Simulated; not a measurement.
# The stack of 1T-HfS2 under 1T-SnS2, upper layer turned by 180° between two gates, part 2 of 3

How does the stack of 1T-HfS2 under 1T-SnS2, upper layer turned by 180° take up charge from its gate?

Plane-wave DFT, PBE-D3(BJ), built-in PAW (the session's first sound run).

So far. Step 2 (Relaxation): The lattice constant a goes from 3.670 to 3.638 Å.

## 3. Gated layer, added electrons 0, start network

The slab is cut off from its images along the normal. A charged sheet stands for each gate, the layer takes the opposite charge, and a barrier ahead of the sheet keeps electrons from leaking to it. The uncharged case sets the zero; a dense mesh is needed because few carriers fill a small part of the zone.

The cell differs from the one that the last finished run ended in (c 47.027 → 46.782 Å).

Contents of input.yaml:

```yaml
crystal:
  lattice:
    - [3.6384901913, 0.0, 0.0]
    - [-1.8192450956, 3.1510249371, 0.0]
    - [0.0, 0.0, 46.7821832573]
  atoms:
    - { symbol: S, position: [0.6666666667, 0.3333333333, 0.4061375224] }
    - { symbol: Hf, position: [0.0, 0.0, 0.4370492133] }
    - { symbol: S, position: [0.3333333333, 0.6666666667, 0.4678925644] }
    - { symbol: S, position: [0.6666666667, 0.3333333333, 0.530133399] }
    - { symbol: Sn, position: [0.3333333333, 0.6666666667, 0.5619770536] }
    - { symbol: S, position: [0.0, 0.0, 0.5938624776] }
  periodic: [true, true, false]
  symmetry: { detect: true }
kpoints:
  mp_grid: { grid: [48, 48, 1] }
  band_path:
    path: [[0, 0, 0], [0.5, 0, 0], [0.33333333, 0.33333333, 0], [0, 0, 0]]
    npoints: 16
hamiltonian:
  xc: pbe
  dispersion: d3bj
scf:
  occupations: { method: fermi_dirac, width: 0.02585 }
  convergence: { dr2_threshold: 1.0e-10 }
output:
  forces: true
  eigenvalues: true
  dos: { projected: true, e_range: [-3, 3], de: 0.01 }
  write_potential: true
  write_density: true
  volumetric_format: npy
  elf: true
external_charges:
  - { charge: 0, barrier: 10, axis: 3, height: 31.282, sigma: 0.25 }
  - { charge: 0, barrier: 10, axis: 3, height: 15.5, sigma: 0.25 }
```

Launch:

```sh
dft run input.yaml --threads 4 --pin off --max-ram 12288MiB --backend cpu --events-out ev --progress --plain --runs-dir out
```

Numbers of over 12 decimals in the logs are rounded to 6 here.

The program printed:

```text
[...]
Crystal: 6 atoms, lattice volume = 536.356 Å³
Basis set: ecut = 420 eV, 10297 PW (Γ), exchange–correlation on 50×50×640 points (8 copies of the dense FFT grid, shifted against one another)
Bands: 39, of which v1, the nominal top of the filled ones, is band 32 counted from 1 (31 counted from 0)
Symmetry: 6 space group operations
[...]
k-points: 217 of 2304 (time reversal used)
[...]
SCF iter   1: F=—  HF=-25361.282148 eV  |F-HF|=—  |Δ(HF+E_count)|=         —  Δρ=8.27e-4  dr2=1.43e-2  ethr=1.77e-3  ⟨swp⟩=18.7  Hψ=70091  notcnv=0  defer=36
[...]
SCF iter  12: F=-25361.281469 eV  HF=-25361.281469 eV  |F-HF|=1.71e-9  |Δ(HF+E_count)|=   2.83e-9  Δρ=8.16e-8  dr2=3.64e-11  ethr=1.00e-12  ⟨swp⟩=24.5  Hψ=81212  notcnv=0
SCF 1 converged in 12 iterations: F = -25361.281469 eV  dr2 = 3.64e-11
[...]
NSCF: frozen V_eff on 49 k-points
WARN: The output density's exchange-correlation potential varies sharply where the density is thin. Do not read a vacuum level from v_tot or v_xc, or from such a field of the output density. On a cell that repeats whose density bears no net charge and no dipole along the vacuum's axis use v_es (v_loc + v_h of the components); under efield.dipole_correction with no amplitude use v_es + v_field, which holds any externa [...]
SCF converged after 12 iterations
Free energy (F): -25361.281469 eV
[...]
Internal energy: -25361.281469 eV  (E = F + TS)
E sigma→0 (E₀):  -25361.281469 eV
Fermi energy:    -5.782360 eV
[...]
--- Forces (eV/Å), atoms and charges each counted from 1 ---
  atom   1  S     -0.00000000     0.00000000     0.00510513
  atom   2  Hf     0.00000000    -0.00000000     0.00068696
  atom   3  S      0.00000000    -0.00000000     0.00114497
  atom   4  S      0.00000000     0.00000000    -0.00254811
  atom   5  Sn     0.00000000    -0.00000000    -0.00148733
  atom   6  S     -0.00000000    -0.00000000    -0.00338920
  external charge   1     0.00000000     0.00000000     0.00436474
  external charge   2     0.00000000     0.00000000    -0.00387771
  max |Σ_I F_I| component, the external charges' with the atoms': 5.53e-7 eV/Å
--- Band table (eV; the first three rows and the last of 217) ---
  k-point 0: bands = [... 28 lower, -6.8024, -6.8024, -6.3909, -6.3909, -4.3097, -4.3097, -4.1254, -3.4799, ... 3 higher]
  k-point 1: bands = [... 28 lower, -6.8173, -6.7955, -6.4273, -6.4048, -4.3037, -4.2921, -4.1050, -3.4681, ... 3 higher]
  k-point 2: bands = [... 28 lower, -6.8199, -6.7790, -6.5306, -6.4446, -4.2907, -4.2414, -4.0481, -3.4331, ... 3 higher]
  k-point 216: bands = [... 28 lower, -8.2191, -8.1887, -7.4400, -7.4150, -4.0620, -3.5922, -2.7395, -2.7215, ... 3 higher]
```

The job ended after 4.1 min (4 threads of Arm Neoverse V1, shared host; peak memory 3.1 GiB).

Numbers from this step:

```yaml
gap_on_the_k_mesh: 1.242 eV
gap_along_the_path: 1.242 eV
smallest_direct_gap_along_the_path: 1.842 eV
gap_the_smaller_of_path_and_mesh: 1.242 eV
potential_beyond_the_upper_barrier_and_gate_less_the_barrier_from_the_fermi_level: 5.777 eV
```

Running mean over a fixed 2.8 Å (it still follows the layers) of the planar mean; beyond a gate it holds the 10 eV model barrier. The electron's electrostatic potential energy less the Fermi level by z:

z (Å), electron's electrostatic potential energy less the Fermi level (eV) and a bar from the least value:
```
        4       15.8 ##############################
        5       15.8 ##############################
        6       15.8 ##############################
        7       15.8 ##############################
        8       15.8 ##############################
        9       15.8 ##############################
       10       15.8 ##############################
       11       15.8 ##############################
       12       15.8 ##############################
       13       15.8 ##############################
       14       15.6 ##############################
       15       12.6 ##########################
       16        9.0 #####################
       17        5.3 ################
       18        1.5 ############
       19       -3.5 #####
       20       -7.4 
       21       -7.3 
       22       -3.0 ######
       23        0.7 ###########
       24        0.2 ##########
       25       -2.7 ######
       26       -4.5 ####
       27       -4.0 ####
       28       -1.5 ########
       29        2.4 #############
       30        6.0 #################
       31        9.7 ######################
       32       13.4 ###########################
       33       15.7 ##############################
       34       15.8 ##############################
       35       15.8 ##############################
       36       15.8 ##############################
       37       15.8 ##############################
       38       15.8 ##############################
       39       15.8 ##############################
       40       15.8 ##############################
       41       15.8 ##############################
       42       15.8 ##############################
       43       15.8 ##############################
```

The density of states has structure finer than the step of the table below, so its rows give means over 0.2 eV, whole bins alone (the curve runs from -3 to 2.62 eV). Peaks (eV: height): -2.98: 19.2, -2.77: 13.5, -1.95: 9.44, -1.69: 10.5, -1.60: 8.94, -1.42: 9.78, 1.71: 8.94.

Density of states against energy, zero at the Fermi level of the run, which the smearing sets inside the gap; means over each step:

energy (eV), density of states (states/eV a cell) and a bar:
```
     -2.8        7.4 ##############################
     -2.6        4.7 ###################
     -2.4        2.8 ############
     -2.2        3.1 #############
     -2.0        6.0 ########################
     -1.8        6.9 ############################
     -1.6        6.6 ###########################
     -1.4        6.7 ###########################
     -1.2        6.3 #########################
     -1.0        3.9 ################
     -0.8        2.0 ########
     -0.6        0.1 #
     -0.4        0.0 
     -0.2        0.0 
      0.0        0.0 
      0.2        0.0 
      0.4        0.0 
      0.6        0.3 #
      0.8        1.8 #######
      1.0        2.0 ########
      1.2        2.3 #########
      1.4        2.9 ############
      1.6        4.2 #################
      1.8        3.8 ###############
      2.0        3.2 #############
      2.2        1.8 #######
      2.4        1.3 #####
```

Projected DOS per atom over height of the atomic layer and energy from the Fermi level. Layers: S Hf S S Sn S from below.

Ten even steps from '0' (0.00 states/eV) to '9' (2.54 states/eV), each cell a mean:
```
030000
030000
040121
050232
060111
040111
030010
010000
000000
000000
000000
000000
000000
302101
202606
303909
414707
515606
514202
212101
524212
869313
```
Columns: height of the atomic layer (Å) from 19 to 27.8 (not evenly spaced); rows upwards: energy from the Fermi level (eV) from -2.98 to 2.62.

Electronic bands along the path, in eV, zero at the Fermi level of the run, which the smearing sets inside the gap:

```
  point  band 29  band 30  band 31  band 32  band 33  band 34  band 35  band 36
      Γ    -1.02    -1.02    -0.61    -0.61     1.47     1.47     1.66     2.30
halfway    -1.65    -1.51    -1.01    -1.00     1.09     1.68     2.74     3.12
      M    -2.04    -1.68    -1.34    -1.21     0.63     0.68     3.53     3.58
halfway    -2.49    -2.09    -1.65    -1.40     1.39     1.52     3.26     3.35
      K    -2.44    -2.41    -1.66    -1.63     1.72     2.19     3.04     3.06
halfway    -2.17    -1.74    -1.42    -1.02     1.82     1.97     2.11     3.53
      Γ    -1.02    -1.02    -0.61    -0.61     1.47     1.47     1.66     2.30
```

ELF in the ca plane at fractional y = 0.000, with atoms of Hf and S within 0.2 Å of it. It is the smooth field of the valence electrons, not physical close to the nuclei.

Values, 6 rows by 16 columns, each cell a mean:
```
0.03 0.12 0.52 0.72 0.13 0.05 0.02 0.07 0.09 0.63 0.57 0.87 0.39 0.03 0.00 0.00
0.22 0.55 0.28 0.26 0.51 0.25 0.17 0.46 0.26 0.45 0.76 0.62 0.16 0.01 0.00 0.00
0.47 0.77 0.51 0.34 0.76 0.41 0.35 0.77 0.40 0.23 0.21 0.09 0.01 0.00 0.00 0.00
0.42 0.74 0.44 0.27 0.73 0.38 0.31 0.72 0.37 0.27 0.38 0.22 0.03 0.00 0.00 0.00
0.14 0.39 0.32 0.40 0.35 0.17 0.10 0.30 0.19 0.54 0.81 0.75 0.25 0.01 0.00 0.00
0.02 0.07 0.58 0.77 0.11 0.03 0.01 0.03 0.07 0.63 0.38 0.89 0.43 0.03 0.00 0.00
```
Columns run along c (16.0 Å, from fractional 0.38 to 0.72 of the cell), rows up along a (3.6 Å). Atoms in or near the plane, at fractional coordinates: Hf at (0.44, 0.00), S at (0.59, 0.00).

Valence density in the ca plane at fractional y = 0.000, with atoms of Hf and S within 0.2 Å of it. It is the smooth field of the valence electrons, not physical close to the nuclei.

Ten steps, logarithmic in the rise over the least value, from '0' (0 e/Å³) to '9' (30 e/Å³), each cell a mean:
```
00000000000000000000014898510000000000000123
00000000000000000000012565310000000000000122
00000000000000000000111222111000000001111111
00000000000000000001111111111100000111111111
00000000000000000001111101111110000112111110
00000000000000000001111101111100000111111110
00000000000000000001111111111100000011111111
00000000000000000000012344210000000000000112
00000000000000000000013787410000000000000123
00000000000000000000015899620000000000000123
```
Columns run along c (16.0 Å, from fractional 0.25 to 0.59 of the cell), rows up along a (3.6 Å). Atoms in or near the plane, at fractional coordinates: Hf at (0.44, 0.00).

Electrostatic potential energy in the ca plane at fractional y = 0.000, with atoms of Hf and S within 0.2 Å of it. With pseudopotentials it is smooth inside the atoms' cores, unlike the true potential.

Values in eV, 6 rows by 16 columns, each cell a mean:
```
  0  -5 -32 -40  -9  -1  -1  -2  -3 -13 -40 -11   0   1   9  10
 -1  -4 -14 -18  -6  -1  -1  -4  -7  -8 -11  -3   0   1   9  10
 -1  -6  -6  -6  -7  -2  -2  -7 -12 -11  -3  -1   0   1   9  10
 -1  -5  -7  -7  -6  -2  -2  -6 -10 -10  -4  -1   0   1   9  10
 -1  -4 -20 -27  -6  -1  -1  -3  -5  -8 -21  -4   0   1   9  10
  0  -5 -35 -41 -10  -1  -1  -2  -3 -16 -39 -13   0   1   9  10
```
Columns run along c (16.0 Å, from fractional 0.38 to 0.72 of the cell; values clipped at the 3rd and 97th percentile), rows up along a (3.6 Å). Atoms in or near the plane, at fractional coordinates: Hf at (0.44, 0.00), S at (0.59, 0.00).

The gap, the smaller of path and mesh, is 1.242 eV.

## 4. Gated layer, added electrons -1×10¹³ per cm², start atoms

input.yaml, the sections that differ from step 3:

```yaml
total_charge: 0.011464
kpoints:
  mp_grid: { grid: [48, 48, 1] }
output:
  forces: true
  eigenvalues: true
  write_potential: true
  write_density: true
  volumetric_format: npy
external_charges:
  - { charge: 0, barrier: 10, axis: 3, height: 31.282, sigma: 0.25 }
  - { charge: -0.005732, axis: 3, height: 32.782, sigma: 0.5 }
  - { charge: 0, barrier: 10, axis: 3, height: 15.5, sigma: 0.25 }
  - { charge: -0.005732, axis: 3, height: 14.0, sigma: 0.5 }
# crystal, hamiltonian, scf: as in step 3
```

The program printed:

```text
[...]
Crystal: 6 atoms, lattice volume = 536.356 Å³
Basis set: ecut = 420 eV, 10297 PW (Γ), exchange–correlation on 50×50×640 points (8 copies of the dense FFT grid, shifted against one another)
Bands: 39, of which v1, the nominal top of the filled ones, is band 32 counted from 1 (31 counted from 0)
Symmetry: 6 space group operations
[...]
k-points: 217 of 2304 (time reversal used)
[...]
SCF iter   1: F=—  HF=-25362.607989 eV  |F-HF|=—  |Δ(HF+E_count)|=         —  Δρ=2.42e-2  dr2=4.85e0  ethr=3.10e-3  ⟨swp⟩=18.3  Hψ=71177  notcnv=0
[...]
SCF iter  16: F=-25361.206076 eV  HF=-25361.206076 eV  |F-HF|=1.33e-9  |Δ(HF+E_count)|=  6.22e-10  Δρ=3.95e-8  dr2=2.30e-11  ethr=1.00e-12  ⟨swp⟩=25.4  Hψ=82473  notcnv=0
SCF 1 converged in 16 iterations: F = -25361.206076 eV  dr2 = 2.30e-11
[...]
SCF converged after 16 iterations
Free energy (F): -25361.206076 eV
[...]
Internal energy: -25361.205499 eV  (E = F + TS)
E sigma→0 (E₀):  -25361.205788 eV
Entropy (-TS):   -0.000577 eV (-0.096 meV/atom)
Fermi energy:    -6.829968 eV
[...]
--- Forces (eV/Å), atoms and charges each counted from 1 ---
  atom   1  S      0.00000000     0.00000000     0.00258157
  atom   2  Hf     0.00000000    -0.00000000    -0.00210004
  atom   3  S      0.00000000    -0.00000000     0.00541597
  atom   4  S      0.00000000     0.00000000    -0.01691364
  atom   5  Sn     0.00000000    -0.00000000     0.02877608
  atom   6  S      0.00000000    -0.00000000    -0.01821113
  external charge   1     0.00000000     0.00000000     0.00412359
  external charge   2     0.00000000     0.00000000    -0.00025938
  external charge   3     0.00000000     0.00000000    -0.00367193
  external charge   4     0.00000000     0.00000000     0.00025937
  max |Σ_I F_I| component, the external charges' with the atoms': 4.61e-7 eV/Å
--- Band table (eV; the first three rows and the last of 217) ---
  k-point 0: bands = [... 28 lower, -7.1290, -7.1290, -6.8039, -6.8039, -4.7214, -4.7214, -4.4592, -3.8786, ... 3 higher]
  k-point 1: bands = [... 28 lower, -7.1462, -7.1223, -6.8402, -6.8177, -4.7154, -4.7039, -4.4391, -3.8666, ... 3 higher]
  k-point 2: bands = [... 28 lower, -7.1757, -7.1064, -6.9426, -6.8569, -4.7022, -4.6532, -4.3829, -3.8312, ... 3 higher]
  k-point 216: bands = [... 28 lower, -8.6236, -8.5967, -7.7733, -7.7390, -4.3909, -4.0024, -3.1484, -3.1287, ... 3 higher]
```

It took 4.5 min on 4 threads; peak memory 3.1 GiB.

This step gave:

```
energy at zero smearing                                                             : -25361.2058 eV
potential beyond the upper barrier and gate, less the barrier, from the Fermi level : 6.869 eV
```

Against the uncharged case this takes -1.05 V.

## 5. Gated layer, added electrons -2×10¹³ per cm², start atoms

Changes to input.yaml since step 4:

```diff
@@ -14,3 +14,3 @@
   symmetry: { detect: true }
-total_charge: 0.011464
+total_charge: 0.02293
 kpoints:
@@ -31,4 +31,4 @@
   - { charge: 0, barrier: 10, axis: 3, height: 31.282, sigma: 0.25 }
-  - { charge: -0.005732, axis: 3, height: 32.782, sigma: 0.5 }
+  - { charge: -0.011465, axis: 3, height: 32.782, sigma: 0.5 }
   - { charge: 0, barrier: 10, axis: 3, height: 15.5, sigma: 0.25 }
-  - { charge: -0.005732, axis: 3, height: 14.0, sigma: 0.5 }
+  - { charge: -0.011465, axis: 3, height: 14.0, sigma: 0.5 }
```

The program printed:

```text
[...]
Crystal: 6 atoms, lattice volume = 536.356 Å³
Basis set: ecut = 420 eV, 10297 PW (Γ), exchange–correlation on 50×50×640 points (8 copies of the dense FFT grid, shifted against one another)
Bands: 39, of which v1, the nominal top of the filled ones, is band 32 counted from 1 (31 counted from 0)
Symmetry: 6 space group operations
[...]
k-points: 217 of 2304 (time reversal used)
[...]
--- Band table (eV; the first three rows and the last of 217) ---
  k-point 0: bands = [... 28 lower, -7.4696, -7.4696, -7.2035, -7.2035, -5.1203, -5.1203, -4.8046, -4.2667, ... 3 higher]
  k-point 1: bands = [... 28 lower, -7.4877, -7.4631, -7.2396, -7.2171, -5.1142, -5.1028, -4.7847, -4.2546, ... 3 higher]
  k-point 2: bands = [... 28 lower, -7.5280, -7.4482, -7.3412, -7.2555, -5.1009, -5.0521, -4.7291, -4.2187, ... 3 higher]
  k-point 216: bands = [... 28 lower, -9.0149, -8.9929, -8.1185, -8.0756, -4.7325, -4.4000, -3.5447, -3.5241, ... 3 higher]
[key lines of the parts left out:]
SCF converged after 14 iterations
Free energy (F): -25361.125695 eV
Fermi energy:    -7.259808 eV
```

The job ended after 4.2 min (4 threads; peak memory 3.1 GiB).

Against the uncharged case this takes -1.48 V.

## 6. Gated layer, added electrons -4×10¹³ per cm², start atoms

Changes to input.yaml since step 5:

```diff
@@ -14,3 +14,3 @@
   symmetry: { detect: true }
-total_charge: 0.02293
+total_charge: 0.04586
 kpoints:
@@ -31,4 +31,4 @@
   - { charge: 0, barrier: 10, axis: 3, height: 31.282, sigma: 0.25 }
-  - { charge: -0.011465, axis: 3, height: 32.782, sigma: 0.5 }
+  - { charge: -0.02293, axis: 3, height: 32.782, sigma: 0.5 }
   - { charge: 0, barrier: 10, axis: 3, height: 15.5, sigma: 0.25 }
-  - { charge: -0.011465, axis: 3, height: 14.0, sigma: 0.5 }
+  - { charge: -0.02293, axis: 3, height: 14.0, sigma: 0.5 }
```

The program printed:

```text
[...]
Crystal: 6 atoms, lattice volume = 536.356 Å³
Basis set: ecut = 420 eV, 10297 PW (Γ), exchange–correlation on 50×50×640 points (8 copies of the dense FFT grid, shifted against one another)
Bands: 39, of which v1, the nominal top of the filled ones, is band 32 counted from 1 (31 counted from 0)
Symmetry: 6 space group operations
[...]
k-points: 217 of 2304 (time reversal used)
[...]
--- Band table (eV; the first three rows and the last of 217) ---
  k-point 0: bands = [... 28 lower, -8.1957, -8.1957, -7.9594, -7.9594, -5.8749, -5.8749, -5.5273, -5.0122, ... 3 higher]
  k-point 1: bands = [... 28 lower, -8.2143, -8.1895, -7.9952, -7.9728, -5.8687, -5.8574, -5.5077, -4.9999, ... 3 higher]
  k-point 2: bands = [... 28 lower, -8.2580, -8.1754, -8.0959, -8.0106, -5.8554, -5.8067, -5.4528, -4.9638, ... 3 higher]
  k-point 216: bands = [... 28 lower, -9.7531, -9.7443, -8.8471, -8.7912, -5.4560, -5.1530, -4.2954, -4.2760, ... 3 higher]
[key lines of the parts left out:]
SCF converged after 13 iterations
Free energy (F): -25360.951932 eV
Fermi energy:    -8.041380 eV
```

The job ended after 4.3 min (4 threads; peak memory 3.1 GiB; 17 min of CPU time).

Against the uncharged case this takes -2.26 V.

## 7. Gated layer, added electrons -7×10¹³ per cm², start atoms

Changes to input.yaml since step 6:

```diff
@@ -14,3 +14,3 @@
   symmetry: { detect: true }
-total_charge: 0.04586
+total_charge: 0.080254
 kpoints:
@@ -31,4 +31,4 @@
   - { charge: 0, barrier: 10, axis: 3, height: 31.282, sigma: 0.25 }
-  - { charge: -0.02293, axis: 3, height: 32.782, sigma: 0.5 }
+  - { charge: -0.040127, axis: 3, height: 32.782, sigma: 0.5 }
   - { charge: 0, barrier: 10, axis: 3, height: 15.5, sigma: 0.25 }
-  - { charge: -0.02293, axis: 3, height: 14.0, sigma: 0.5 }
+  - { charge: -0.040127, axis: 3, height: 14.0, sigma: 0.5 }
```

The program printed:

```text
[...]
Crystal: 6 atoms, lattice volume = 536.356 Å³
Basis set: ecut = 420 eV, 10297 PW (Γ), exchange–correlation on 50×50×640 points (8 copies of the dense FFT grid, shifted against one another)
Bands: 39, of which v1, the nominal top of the filled ones, is band 32 counted from 1 (31 counted from 0)
Symmetry: 6 space group operations
[...]
k-points: 217 of 2304 (time reversal used)
[...]
--- Band table (eV; the first three rows and the last of 217) ---
  k-point 0: bands = [... 28 lower, -9.3056, -9.3056, -9.0776, -9.0776, -6.9911, -6.9911, -6.6274, -6.1209, ... 3 higher]
  k-point 1: bands = [... 28 lower, -9.3244, -9.2995, -9.1133, -9.0910, -6.9850, -6.9736, -6.6079, -6.1087, ... 3 higher]
  k-point 2: bands = [... 28 lower, -9.3679, -9.2859, -9.2134, -9.1287, -6.9716, -6.9230, -6.5536, -6.0725, ... 3 higher]
  k-point 216: bands = [... 28 lower, -10.8564, -10.8453, -9.9587, -9.8850, -6.5606, -6.2676, -5.4065, -5.3906, ... 3 higher]
[key lines of the parts left out:]
SCF converged after 15 iterations
Free energy (F): -25360.660596 eV
Fermi energy:    -9.178069 eV
```

Wall time 4.3 min (4 threads); peak memory 3.1 GiB.

Against the uncharged case this takes -3.40 V.

(Part 2 of 3 ends here.)

[Logs are printed without paths, hosts, clocks, repeated set-up lines and the standing remarks that a program may print on its own settings, such as how far it seeks lower states.]

[Hosts, paths, dates, database ids (printed as entryN), source tags and the programs' standing remarks are cut or masked in the printed files.]

[Maps of the electrostatic potential energy from the program leave out the sawtooth potential of an applied field or a dipole correction, so their vacuum need not be flat; planar profiles and work functions include it.]

[The density of states shown here was stored with 400 of the rows of the run's finer table, so its peaks can read low, often by over a quarter, or be missed, and its means over a window can be off by a tenth or more.]
